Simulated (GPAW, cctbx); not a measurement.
## Reading charge transfer from structure factors

CuGe2F7, Cmmm (no. 65), a = 7.2982 Å, b = 9.6367 Å, c = 3.9380 Å, α = 90.00°, β = 90.00°, γ = 90.00°.

```csv
atom,mult.,x,y,z
Ge1,4,1/2,0.2131,1/2
Cu1,2,0,0,0
F1,8,0.1688,0.1358,1/2
F2,4,1/2,0.2105,0
F3,2,1/2,0,1/2
```

The cell comes from substitution in a known structure type and wasn't matched to any measured phase.

Absolute values of the static structure factors of the conventional cell from DFT (PBE, GPAW) against free spherical atoms, in electrons:

```csv
hkl,d (Å),free atoms,crystal
110,5.818,23.83,23.67
020,4.818,72.68,72.42
001,3.938,108.92,109.70
200,3.649,177.69,177.04
111,3.261,63.91,63.26
021,3.049,113.59,112.05
130,2.940,99.22,98.11
220,2.909,53.22,52.91
201,2.677,13.83,12.34
040,2.409,83.84,82.91
```

**Question.** Which way does charge move, and which reflections show it best?

Project each element's phase sum on the total phase. |F| rises if density moves to atoms that scatter in phase and falls if it moves to atoms that scatter against it; the rule is for low angles, since changes of shape take over beyond. Where all elements are in phase the terms compete, and the compactness of the donor's and the acceptor's density matters too.

| hkl | Ge in phase | Cu in phase | F in phase | change (e) | (%) |
| --- | --- | --- | --- | --- | --- |
| 110 | -0.9 | +2.0 | -0.4 | -0.16 | -0.7 |
| 020 | +3.6 | -2.0 | +2.6 | -0.26 | -0.4 |
| 001 | +4.0 | -2.0 | +6.0 | +0.78 | +0.7 |
| 200 | +4.0 | +2.0 | +1.8 | -0.65 | -0.4 |
| 111 | +0.9 | +2.0 | -1.5 | -0.65 | -1.0 |
| 021 | +3.6 | +2.0 | -4.4 | -1.54 | -1.4 |
| 130 | +2.6 | +2.0 | -2.6 | -1.10 | -1.1 |
| 220 | +3.6 | -2.0 | +1.0 | -0.31 | -0.6 |

Low-angle reflections that set elements apart and change by more than 0.05 e: 110, 020, 001, 200, 111, 021, 130 and 220. The signs fit a gain of density on F and a loss on Ge and Cu. The best witness is 021, -1.4 %, where F enters with -4.4. The real-space density agrees: Voronoi charges Ge +0.41, Cu +0.37, F -0.17 e. The shortest bond, Ge–F, has Δρ = +0.06 e/Å³ at its midpoint, low for a shared bond; with the charge transfer this is a polar contact. Limits: no Hubbard U on Cu.

What the underlying runs cost (CuGe2F7), on shared hosts:

| program | run | level | atoms | k-mesh | cutoff | hardware | wall time |
| --- | --- | --- | --- | --- | --- | --- | --- |
| GPAW | relaxation | PBE | 10 | 4×3×3 | 900 eV | 4 MPI ranks of Intel Xeon Platinum 8488C (Sapphire Rapids) | 11 min |
| GPAW | SCF and density | PBE | 10 | 5×3×3 | 550 eV | 4 MPI ranks of Intel Xeon Platinum 8488C (Sapphire Rapids) | 21 s |
| cctbx | structure factors | – | – | – | – | 1 thread of Intel Xeon Platinum 8488C (Sapphire Rapids) | 0.27 s |

Each time is that of one step. Some steps read the files of earlier runs, which need not all be listed here.

[Outputs are excerpts: Python notices, other lines and further rows are left out; steps that failed or that the build refused (PBEsol, TPSS) are not shown.]

[Logs are printed without paths, hosts, clocks, repeated set-up lines and the standing remarks that a program may print on its own settings, such as how far it seeks lower states.]
